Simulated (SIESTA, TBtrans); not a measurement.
# SZP against a PBE, DZP reference: layers and gaps between bulk metals

How far does the conductance move between the reference level (PBE, DZP, the Hamiltonian of a periodic cell) and SZP, and what does the change save or cost?

Set-up. SIESTA 5.4.2 with TranSIESTA and TBtrans: numerical atomic orbitals, PseudoDojo norm-conserving files converted to PSML, energy shift 0.01 Ry unless named, half-infinite leads by self-energies, 300 K. The conductance is the thermal mean of T(E) in units of G0 = 2e²/h for one cell. Reference: PBE, DZP, the Hamiltonian of a periodic cell. Compared level: one orbital a valence shell with polarisation, also from a periodic cell. Both levels of a row ran on one geometry, relaxed or as built as listed.

What came out:

| row | junction | relaxed | channels of the lead, reference | G (G0), reference | G (G0), SZP | ratio | r.m.s. difference of T(E), ±0.6 eV | core-min, reference | core-min, SZP |
| --- | --- | --- | --- | --- | --- | --- | --- | --- | --- |
| 1 | 3 atomic layers of Si(001) between NiSi2(001) leads | yes | 0.98 | 0.383 | 0.352 | 0.919 | 0.043 | 79 | 30 |
| 2 | 5 atomic layers of GaAs(001), As-terminated, between Ag(100) leads | yes | 1.84 | 0.330 | 0.312 | 0.944 | 0.019 | 43 | 16 |
| 3 | 7 atomic layers of Ge(001) between NiSi2(001) leads | yes | 0.98 | 0.175 | 0.173 | 0.988 | 0.019 | 79 | 33 |
| 4 | 11 atomic layers of GaP(001), P-terminated, between Pt(100) leads | yes | 4.12 | 0.0310 | 0.0301 | 0.969 | 0.0048 | 83 | 31 |
| 5 | 9 atomic layers of AlP(001), P-terminated, between Pt(100) leads | yes | 4.12 | 0.0231 | 0.0217 | 0.941 | 0.0024 | 89 | 34 |
| 6 | 17 atomic layers of GaAs(001), As-terminated, between Au(100) leads | yes | 1.92 | 0.0152 | 0.0127 | 0.840 | 0.0066 | 69 | 29 |
| 7 | 13 atomic layers of CdS(001), S-terminated, between Au(100) leads | yes | 1.92 | 7.94e−4 | 2.82e−4 | 0.355 | 0.0035 | 32 | 13 |
| 8 | 5 layers of MgO(001) between ordered FeCo, Co at both faces (100) leads | yes | 0.97 | 2.14e−4 | 4.63e−4 | 2.16 | 2.5e−4 | 80 | 31 |
| 9 | 21 atomic layers of AlAs(001), As-terminated, between Pt(100) leads | yes | 4.06 | 2.25e−5 | 2.12e−5 | 0.944 | 0.0045 | 100 | 43 |
| 10 | 9 layers of MgO(001) between ordered FeCo, Co at both faces (100) leads | yes | 0.97 | 3.70e−7 | 1.61e−6 | 4.36 | 1.3e−6 | 110 | 47 |

**Reading.** 6 of the 10 junctions come within 10 % of PBE with DZP, and 7 within a factor of 2. The geometric mean of the ratios, exp of the mean of their logarithms, is exp(0.073) = 1.08; ratios over 1.02: 2, under 0.98: 7; without the row that departs most the mean is 0.920. The largest departure in the logarithm is row 10 (9 layers of MgO(001) between ordered FeCo, Co at both faces (100) leads), a ratio of 4.36; it is spin-polarised, so another magnetic solution can be part of the cause. For the 7 junctions whose T(E_F) is under a tenth of their lead's channels the median departure is a factor of 1.19, for the other 3 a factor of 1.06. The cost is 0.38 to 0.42 times that of the reference, 0.39 at the median.

Caveats: DZP is a reference here, not the truth: the basis is incomplete, most of all across vacuum, semilocal functionals misplace levels, and spin-orbit coupling is left out. Rows 8 and 10 are spin-polarised from a ferromagnetic start (T and channels are means of the spins), the others not. Films keep the lead's in-plane lattice, and transverse meshes can differ between rows. Times come from shared hosts. Of the 1065 sessions of this class, the number left out whole is 284, for an early edition of the runs, faulty files, no convergence, a gapped lead or one at a band edge, G over 15 % from T(E_F), a Fermi level near vacuum, forces over 9 eV/Å or a relaxation far from its end, over 0.1 electron out of balance, couplings past the next layer or a poor join to the electrodes, a rerun that disagreed, or no guest. 242 sessions, partly the same, have records that are kept apart from joined tables.

Measured cost of this study's runs, whether or not they are used above, on shared hosts:

| program | run | level | formula | atoms | k-mesh | basis | transverse mesh | hardware | runs | wall time |
| --- | --- | --- | --- | --- | --- | --- | --- | --- | --- | --- |
| SIESTA | relaxation | PBE | Si29Ni12; Al4P5Pt26 | 35 to 41 | 4×4×1 | DZP | – | 4 MPI ranks of Arm Neoverse V1 | 2 | 5.8 to 9.4 min each |
| SIESTA | SCF | PBE | various | 8 to 41 | 8×8×2 | DZP; SZP | 14×14 | 4 MPI ranks of Arm Neoverse V1 | 8 | 14 s to 13 min each |
| TBtrans | transmission | PBE | Si29Ni12; Al4P5Pt26 | 35 to 41 | 8×8×2 | DZP; SZP | 14×14 | 4 MPI ranks of Arm Neoverse V1 | 4 | 3.1 to 10 min each |
| SIESTA | relaxation | PBE | Ga2Ag26As3; Ga8As9Au26; Al10As11Pt26 | 31 to 47 | 3×3×1 | DZP | – | 4 MPI ranks of Arm Neoverse V2 | 3 | 2.7 to 8.1 min each |
| SIESTA | SCF | PBE | various | 8 to 47 | 6×6×2 | DZP; SZP | 8×8 to 12×12 | 4 MPI ranks of Arm Neoverse V2 | 12 | 7.3 s to 23 min each |
| TBtrans | transmission | PBE | Ga2Ag26As3; Ga8As9Au26; Al10As11Pt26 | 31 to 47 | 6×6×2 | DZP; SZP | 8×8 to 12×12 | 4 MPI ranks of Arm Neoverse V2 | 6 | 52 s to 5.7 min each |
| SIESTA | relaxation | PBE | Si26Ni12Ge7; Ga5P6Pt26 | 37 to 45 | 5×5×1 | DZP | – | 8 MPI ranks of Arm Neoverse V2 | 2 | 7 to 18 min each |
| SIESTA | SCF | PBE | various | 8 to 45 | 8×8×2 | DZP; SZP | 14×14 | 8 MPI ranks of Arm Neoverse V2 | 8 | 6.6 s to 7.8 min each |
| TBtrans | transmission | PBE | Si26Ni12Ge7; Ga5P6Pt26 | 37 to 45 | 8×8×2 | DZP; SZP | 14×14 | 8 MPI ranks of Arm Neoverse V2 | 4 | 48 s to 2.7 min each |
| SIESTA | relaxation | PBE | Cd6Au26S7 | 39 | 3×3×1 | DZP | – | 4 MPI ranks of Intel Xeon 6975P-C (Granite Rapids) | 1 | 3.9 min |
| SIESTA | SCF | PBE | Au; Cd6Au26S7 | 8 to 39 | 6×6×2 | DZP; SZP | 12×12 | 4 MPI ranks of Intel Xeon 6975P-C (Granite Rapids) | 4 | 6.5 s to 4.5 min each |
| TBtrans | transmission | PBE | Cd6Au26S7 | 39 | 6×6×2 | DZP; SZP | 12×12 | 4 MPI ranks of Intel Xeon 6975P-C (Granite Rapids) | 2 | 69 s to 3.2 min each |
| SIESTA | relaxation | PBE, spin-polarised | Mg5Fe8Co9O5; Mg9Fe8Co9O9 | 27 to 35 | 4×4×1 | DZP | – | 4 MPI ranks of Arm Neoverse V2 | 2 | 8 to 22 min each |
| SIESTA | SCF | PBE, spin-polarised | FeCo; Mg5Fe8Co9O5; Mg9Fe8Co9O9 | 6 to 35 | 10×10×2 | DZP; SZP | 18×18 | 4 MPI ranks of Arm Neoverse V2 | 8 | 28 s to 18 min each |
| TBtrans | transmission | PBE, spin-polarised | Mg5Fe8Co9O5; Mg9Fe8Co9O9 | 27 to 35 | 10×10×2 | DZP; SZP | 18×18 | 4 MPI ranks of Arm Neoverse V2 | 4 | 2.9 to 9.3 min each |

Each time is that of one step. Some steps read the files of earlier runs, which need not all be listed here.
